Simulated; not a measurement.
# Formation energy and levels of the self-interstitial La_i (8-fold void) in BaLa2S4 (I-42d)

Wanted: the transition levels of a self-interstitial in BaLa2S4 (I-42d), from a cell of 56 host atoms with 1 La put in.

Calculated with an electronic-structure code; place-levels on PBEsol runs: charge-transition levels and formation energies with image-charge correction and potential alignment at the atomic sites.

## 1. The structure

The cell holds 57 atoms: 8 Ba, 17 La and 32 S. Its edges and angles: a = 12.447 Å, b = 12.447 Å, c = 12.477 Å, α = 59.9°, β = 59.9°, γ = 60.2°. It derives from BaLa2S4 (space group I-42d). Nearest the centre at fractional (0.504, 0.371, 0.879): La57 at 0.00 Å, S27 at 2.49 Å, S34 at 2.49 Å, S46 at 2.49 Å, S42 at 2.49 Å, Ba3 at 2.67 Å, Ba7 at 2.67 Å, La11 at 2.71 Å.

Known beforehand: the electronic dielectric constant, (7.76, 7.76, 7.54), and the static one, (20.97, 20.97, 18.13), from a response run on this crystal (DFPT, PBEsol) at that run's own cell.

The cell's shortest repeat is 12.4 Å.

## 2. The runs of each charge state

A transition level is the Fermi level at which two charge states cost the same, so each charge needs its own total energy, at its own relaxed structure.

Random displacements of about 0.05 Å break the site symmetry at the start, so that the relaxation can reach a distorted minimum if there is one. Forces are taken at one point at (¼, ¼, ¼). The cell holds 1 electron fewer than the neutral one, with a uniform background that keeps it neutral on the whole.

The sampling was tested on the host first: at the k-points planned (1x1x1 shifted 0.25 0.25 0.25) its energy lies 0.005 eV an atom from the dense-mesh value, under the bound of 0.02 eV set for this test; that bounds the host's error, not the defect's.

One of the inputs; charge, spin and start change from state to state.

qp1.relax/input.yaml reads:

```yaml
crystal:
  lattice:
    - [0.0, 8.82241619, 8.7801378]
    - [8.82241619, 0.0, 8.7801378]
    - [8.82241619, 8.82241619, 0.0]
  atoms:
    - { symbol: Ba, position: [0.125, 0.625, 0.375] }
    - { symbol: Ba, position: [0.375, 0.875, 0.625] }
    - { symbol: Ba, position: [0.625, 0.125, 0.875] }
    - { symbol: Ba, position: [0.875, 0.375, 0.125] }
    - { symbol: Ba, position: [0.0, 0.0, 0.5] }
    - { symbol: Ba, position: [0.25, 0.25, 0.75] }
    - { symbol: Ba, position: [0.5, 0.5, 0.0] }
    - { symbol: Ba, position: [0.75, 0.75, 0.25] }
    - { symbol: La, position: [0.12368137, 1.00131863, 0.12631863] }
    - { symbol: La, position: [0.37368137, 0.25131863, 0.37631863] }
    - { symbol: La, position: [0.62368137, 0.50131863, 0.62631863] }
    - { symbol: La, position: [0.87368137, 0.75131863, 0.87631863] }
    - { symbol: La, position: [-0.00131863, 0.37631863, 0.37368137] }
    - { symbol: La, position: [0.24868137, 0.62631863, 0.62368137] }
    - { symbol: La, position: [0.49868137, 0.87631863, 0.87368137] }
    - { symbol: La, position: [0.74868137, 0.12631863, 0.12368137] }
    - { symbol: La, position: [0.25131863, 0.37368137, -0.00131863] }
    - { symbol: La, position: [0.50131863, 0.62368137, 0.24868137] }
    - { symbol: La, position: [0.75131863, 0.87368137, 0.49868137] }
    - { symbol: La, position: [1.00131863, 0.12368137, 0.74868137] }
    - { symbol: La, position: [0.12631863, 0.74868137, 1.00131863] }
    - { symbol: La, position: [0.37631863, -0.00131863, 0.25131863] }
    - { symbol: La, position: [0.62631863, 0.24868137, 0.50131863] }
    - { symbol: La, position: [0.87631863, 0.49868137, 0.75131863] }
    - { symbol: S, position: [0.23611748, 0.82415068, 0.34321553] }
    - { symbol: S, position: [0.48611748, 0.07415068, 0.59321553] }
    - { symbol: S, position: [0.73611748, 0.32415068, 0.84321553] }
    - { symbol: S, position: [0.98611748, 0.57415068, 0.09321553] }
    - { symbol: S, position: [0.07415068, 0.48611748, 0.84651631] }
    - { symbol: S, position: [0.32415068, 0.73611748, 0.09651631] }
    - { symbol: S, position: [0.57415068, 0.98611748, 0.34651631] }
    - { symbol: S, position: [0.82415068, 0.23611748, 0.59651631] }
    - { symbol: S, position: [0.21821553, 0.97151631, 0.86111748] }
    - { symbol: S, position: [0.46821553, 0.22151631, 0.11111748] }
    - { symbol: S, position: [0.71821553, 0.47151631, 0.36111748] }
    - { symbol: S, position: [0.96821553, 0.72151631, 0.61111748] }
    - { symbol: S, position: [0.11111748, 0.19915068, 0.22151631] }
    - { symbol: S, position: [0.36111748, 0.44915068, 0.47151631] }
    - { symbol: S, position: [0.61111748, 0.69915068, 0.72151631] }
    - { symbol: S, position: [0.86111748, 0.94915068, 0.97151631] }
    - { symbol: S, position: [0.19915068, 0.11111748, 0.46821553] }
    - { symbol: S, position: [0.44915068, 0.36111748, 0.71821553] }
    - { symbol: S, position: [0.69915068, 0.61111748, 0.96821553] }
    - { symbol: S, position: [0.94915068, 0.86111748, 0.21821553] }
    - { symbol: S, position: [0.09321553, 0.34651631, 0.57415068] }
    - { symbol: S, position: [0.34321553, 0.59651631, 0.82415068] }
    - { symbol: S, position: [0.59321553, 0.84651631, 0.07415068] }
    - { symbol: S, position: [0.84321553, 0.09651631, 0.32415068] }
    - { symbol: S, position: [0.09651631, 0.84321553, 0.73611748] }
    - { symbol: S, position: [0.34651631, 0.09321553, 0.98611748] }
    - { symbol: S, position: [0.59651631, 0.34321553, 0.23611748] }
    - { symbol: S, position: [0.84651631, 0.59321553, 0.48611748] }
    - { symbol: S, position: [0.22151631, 0.46821553, 0.19915068] }
    - { symbol: S, position: [0.47151631, 0.71821553, 0.44915068] }
    - { symbol: S, position: [0.72151631, 0.96821553, 0.69915068] }
    - { symbol: S, position: [0.97151631, 0.21821553, 0.94915068] }
  supercell: [1, 1, 1]
  defects:
    - { interstitial: { symbol: La, position: [0.503885, 0.371115, 0.878885] } }
total_charge: 1
basis:
  ecutwfc: 420
  xc_grid: 2
hamiltonian:
  xc: pbesol
kpoints:
  mp_grid: { grid: [1, 1, 1], shift: [0.25, 0.25, 0.25] }
scf:
  occupations: { method: fixed }
  max_iter: 100
output:
  forces: true
  charged_corrections:
    epsilon: [7.76, 7.76, 7.54]
    static_epsilon: [20.97, 20.97, 18.13]
relax:
  f_tol: 0.02
  max_steps: 80
  random_displacement: { amplitude: 0.05, seed: 5527 }
checkpoint:
  write: "../qp1.relax.run"
  compress: false
  write_wavefunctions: true
  write_every: 100000
```

Run with:

```bash
$ dft run input.yaml --threads 4 --pin off --max-ram 14131MiB --backend cpu --events-out ev --progress --plain --runs-dir out
```

The relaxed structure is kept and the sampling changed to a 2×2×2 shifted mesh.

The run of this state that the levels use, under PBEsol:

qp1.point/input.yaml reads:

```yaml
crystal:
  checkpoint: "../qp1.relax.run"
  host: checkpoint
total_charge: 1
basis:
  ecutwfc: 420
  xc_grid: 2
hamiltonian:
  xc: pbesol
kpoints:
  mp_grid: { grid: [2, 2, 2], shift: [0.5, 0.5, 0.5] }
scf:
  occupations: { method: fermi_dirac, width: 0.01 }
  max_iter: 100
output:
  forces: true
  eigenvalues: true
  charged_corrections:
    epsilon: [7.76, 7.76, 7.54]
    static_epsilon: [20.97, 20.97, 18.13]
    defect_position: [0.503885, 0.371115, 0.878885]
  eigenstates: { localisation: true }
  populations: true
  band_densities: [{ bands: [v1, v1] }, { bands: [c1, c1] }]
  write_density: true
  write_potential: true
  volumetric_format: npy
  elf: true
checkpoint:
  read: "../qp1.relax.run"
  write: "../qp1.point.run"
  compress: false
  write_wavefunctions: false
  write_every: 100000
```

Relaxations under PBEsol at one point at (¼, ¼, ¼); times on 4 threads of Arm Neoverse V1, shared host:

| charge | moment (μB) | occupations | outcome | steps | largest displacement against the far atoms (Å) | time |
| --- | --- | --- | --- | --- | --- | --- |
| 0 | 1 | fixed | converged | 14 | 0.38 | 12 min |
| +1 | 0 | fixed | converged | 7 | 0.32 | 2.7 min |
| +2 | 1 | fixed | converged | 7 | 0.37 | 5.7 min |
| +3 | 0 | fixed | converged | 7 | 0.44 | 2.4 min |
| +1 | 2 | fixed | converged | 12 | 0.42 | 10 min |

Single points under PBEsol at a 2×2×2 shifted mesh; times on 4 threads of Arm Neoverse V1, shared host:

| charge | moment (μB) | occupations | outcome | time |
| --- | --- | --- | --- | --- |
| 0 | 1 | fermi-dirac | converged | 7.3 min |
| +1 | 0 | fermi-dirac | converged | 3.1 min |
| +2 | 1 | fermi-dirac | converged | 5.8 min |
| +3 | 0 | fermi-dirac | converged | 2.8 min |
| +1 | 2 | fermi-dirac | converged | 6.9 min |

Distances (Å) from La57 to the nearest atoms after relaxation with PBEsol:

| charge | moment (μB) | 1. | 2. | 3. | 4. | 5. | 6. |
| --- | --- | --- | --- | --- | --- | --- | --- |
| 0 | 1 | S 2.63 | S 2.65 | S 2.71 | S 2.73 | La 2.91 | Ba 3.01 |
| +1 | 0 | S 2.66 | S 2.66 | S 2.67 | S 2.67 | La 2.97 | La 2.98 |
| +1 | 2 | S 2.61 | S 2.63 | S 2.70 | S 2.71 | La 2.99 | Ba 3.04 |
| +2 | 1 | S 2.64 | S 2.64 | S 2.64 | S 2.64 | Ba 3.04 | La 3.05 |
| +3 | 0 | S 2.61 | S 2.61 | S 2.62 | S 2.62 | Ba 3.08 | Ba 3.09 |

## 3. Levels against the band edges, PBEsol

A charged cell interacts with its images and the background, and its potential has another zero than the host's. place-levels removes the first by a point-charge model, screened by the static dielectric constant since the ions have relaxed around the charge, and the second by comparing potentials at atoms far from the defect.

The host is a run of the defect-free crystal in the same cutoffs, grids and k-points, so that basis and sampling errors cancel in part in the differences. Its band edges come from a run of the primitive cell that searches the zone for them. Chemical potentials are energies per atom of La (dhcp), run with the same functional and cutoff.

levels.point.yaml reads:

```yaml
host:
  run: host.point.run
  levels_from: { run: edges.point.run }
states: [q0_M1.point.run, qp1.point.run, qp2_M1.point.run, qp3.point.run, qp1_M2.point.run]
geometry_from:
  q0_M1.point.run: q0_M1.relax.run
  qp1.point.run: qp1.relax.run
  qp2_M1.point.run: qp2_M1.relax.run
  qp3.point.run: qp3.relax.run
  qp1_M2.point.run: qp1_M2.relax.run
  host.point.run: host.relax.run
chemical_potentials:
  La:
    energy: -6161.276904
    dataset: "<sha256 of the dataset>"
epsilon: [7.76, 7.76, 7.54]
static_epsilon: [20.97, 20.97, 18.13]
vertical:
  - { from: qp1.point.run, to: qp1.point_neutral.run }
  - { from: qp2_M1.point.run, to: qp2_M1.point_neutral.run }
  - { from: qp3.point.run, to: qp3.point_neutral.run }
  - { from: qp1_M2.point.run, to: qp1_M2.point_neutral.run }
```

Run with:

```bash
$ dft place-levels levels.point.yaml -- --threads 4 --pin off --max-ram 14131MiB
```

Numbers of over 12 decimals in the logs are rounded to 6 here.

Output:

```text
[... repeated set-up lines and file paths are left out, and long positions are rounded to six places ...]
(+3/+2) 1.037 eV above the valence edge, 0.888 eV under the conduction edge
(+2/+1) 1.299 eV above the valence edge, 0.626 eV under the conduction edge
(+1/0) 1.756 eV above the valence edge, 0.169 eV under the conduction edge
formation energy of charge +3: +0.262 eV with the Fermi level at the valence edge
formation energy of charge +2: +1.299 eV with the Fermi level at the valence edge
formation energy of charge +1: +2.598 eV with the Fermi level at the valence edge
formation energy of charge 0: +4.354 eV with the Fermi level at the valence edge
vertical +1 to 0: no energy, since no alignment is typed
  the change from vertical[0].from (qp1.point.run) to vertical[0].to (qp1.point_neutral.run): by its potential at epsilon [7.76, 7.76, 7.54] it stands at 0.525 0.390 0.872, with an rms radius of about 5.7 Å (3.5 2.4 3.7 Å across the planes of the cell's [...]
vertical +2 to 0: no energy, since no alignment is typed
  the change from vertical[1].from (qp2_M1.point.run) to vertical[1].to (qp2_M1.point_neutral.run): by its potential at epsilon [7.76, 7.76, 7.54] it stands at 0.496 0.390 0.866, with an rms radius of about 4.9 Å (2.9 2.4 3.0 Å across the planes of the cell's [...]
vertical +3 to 0: no energy, since no alignment is typed
  the change from vertical[2].from (qp3.point.run) to vertical[2].to (qp3.point_neutral.run): by its potential at epsilon [7.76, 7.76, 7.54] it stands at 0.490 0.384 0.862, with an rms radius of about 4.7 Å (2.8 2.5 2.8 Å across the planes of the cell's [...]
vertical +1 to 0: no energy, since no alignment is typed
  the change from vertical[3].from (qp1_M2.point.run) to vertical[3].to (qp1_M2.point_neutral.run): by its spins about the atoms it stands at 0.512 0.415 0.834, with an rms radius of about 3.4 Å (2.0 1.7 2.1 Å across the planes of the cell's vectors); [...]
  edges by pbesol of host.levels_from (edges.point.run), its mesh sampled to repeats of 38.14 Å (the valence edge +0.079 eV and the conduction edge -0.143 eV from those of the host's own run), gap 1.925 eV; the host is sampled to repeats of 24.89 Å
  the defect's cells are sampled to repeats of 24.89 Å, like sampling
  charge +3: -180110.5952 eV with its correction of +1.989 eV, at epsilon [20.97, 20.97, 18.13], aligned at sites: +0.3816 eV, mean over 18 atomic sites at or beyond 6.22 Å from the defect at [0.5039, 0.3711, 0.8789], with -0.002429 for the charge's moments [...]
  charge +2: -180100.5898 eV with its correction of +1.154 eV, at epsilon [20.97, 20.97, 18.13], aligned at sites: +0.3897 eV, mean over 18 atomic sites at or beyond 6.22 Å from the defect at [0.5039, 0.3711, 0.8789], with +0.000000 for the charge's moments [...]
  charge +1: -180090.3224 eV with its correction of +0.491 eV, at epsilon [20.97, 20.97, 18.13], aligned at sites: +0.3977 eV, mean over 18 atomic sites at or beyond 6.22 Å from the defect at [0.5039, 0.3711, 0.8789], with +0.000000 for the charge's moments [...]
  charge 0: +0.000 eV for its dipole among its images, +0.000 omitted
  charge +1: states[4] (qp1_M2.point.run) stands 0.197 eV higher, with a moment of 2.00 μB against 0.00
  of states[3] (qp3.point.run): it parts from the run at its places by a charge that spreads by about 2.8 Å along one vector (1.8 Å or more is wide), by its potential at epsilon [7.76, 7.76, 7.54], taken for that of held ions (one typed too small widens it), [...]
  of states[2] (qp2_M1.point.run): it parts from the run at its places by a charge that spreads by about 3 Å along one vector (1.8 Å or more is wide), by its potential at epsilon [7.76, 7.76, 7.54], taken for that of held ions (one typed too small widens it), [...]
  of states[1] (qp1.point.run): it parts from the run at its places by a charge that spreads by about 3.7 Å along one vector (1.8 Å or more is wide), by its potential at epsilon [7.76, 7.76, 7.54], taken for that of held ions (one typed too small widens it), [...]
  of states[0] (q0_M1.point.run): its displacements don't fall off away from the defect: farther atoms stand 0.039 Å off the host's places. [...]
  of states[4] (qp1_M2.point.run): it parts from the run at its places by a charge that spreads by about 2.1 Å along one vector (1.8 Å or more is wide), by the spins about the atoms, where the cell does not tell a trapped carrier from a band state. [...]
  of vertical[0].from (qp1.point.run): its displacements don't fall off away from the defect: farther atoms stand 0.029 Å off the host's places. [...]
  vertical[0].to (qp1.point_neutral.run): levels filled in part (TS 0.006 eV): its energy is of no whole electron's
  of vertical[0].to (qp1.point_neutral.run): its displacements don't fall off away from the defect: farther atoms stand 0.029 Å off the host's places. [...]
  of vertical[1].from (qp2_M1.point.run): its displacements don't fall off away from the defect: farther atoms stand 0.047 Å off the host's places. [...]
  vertical[1].to (qp2_M1.point_neutral.run): levels filled in part (TS 0.006 eV): its energy is of no whole electron's
  of vertical[1].to (qp2_M1.point_neutral.run): its displacements don't fall off away from the defect: farther atoms stand 0.047 Å off the host's places. [...]
  of vertical[2].from (qp3.point.run): its displacements don't fall off away from the defect: farther atoms stand 0.059 Å off the host's places. [...]
  vertical[2].to (qp3.point_neutral.run): levels filled in part (TS 0.008 eV): its energy is of no whole electron's
  of vertical[2].to (qp3.point_neutral.run): its displacements don't fall off away from the defect: farther atoms stand 0.059 Å off the host's places. [...]
  of vertical[3].from (qp1_M2.point.run): its displacements don't fall off away from the defect: farther atoms stand 0.046 Å off the host's places. [...]
  of vertical[3].to (qp1_M2.point_neutral.run): its displacements don't fall off away from the defect: farther atoms stand 0.046 Å off the host's places. [...]
```

It took 0.62 s on 4 threads of Arm Neoverse V1, shared host.

(Continued in part 2 of 2.)

[Logs are printed without paths, hosts, clocks, repeated set-up lines and the standing remarks that a program may print on its own settings, such as how far it seeks lower states.]

[Hosts, paths, dates, database ids (printed as entryN), source tags and the programs' standing remarks are cut or masked in the printed files.]

[Where a table of states has a column of steps, it counts the stored structures, which are thinned; the runs took as many ionic steps or more.]

[A defect's name tells the site on which it was built; relaxed atoms can leave that site.]

[For some hosts the program warned that the k-mesh of the response run may be too coarse for force constants and the static dielectric constant; such warnings are not shown here.]
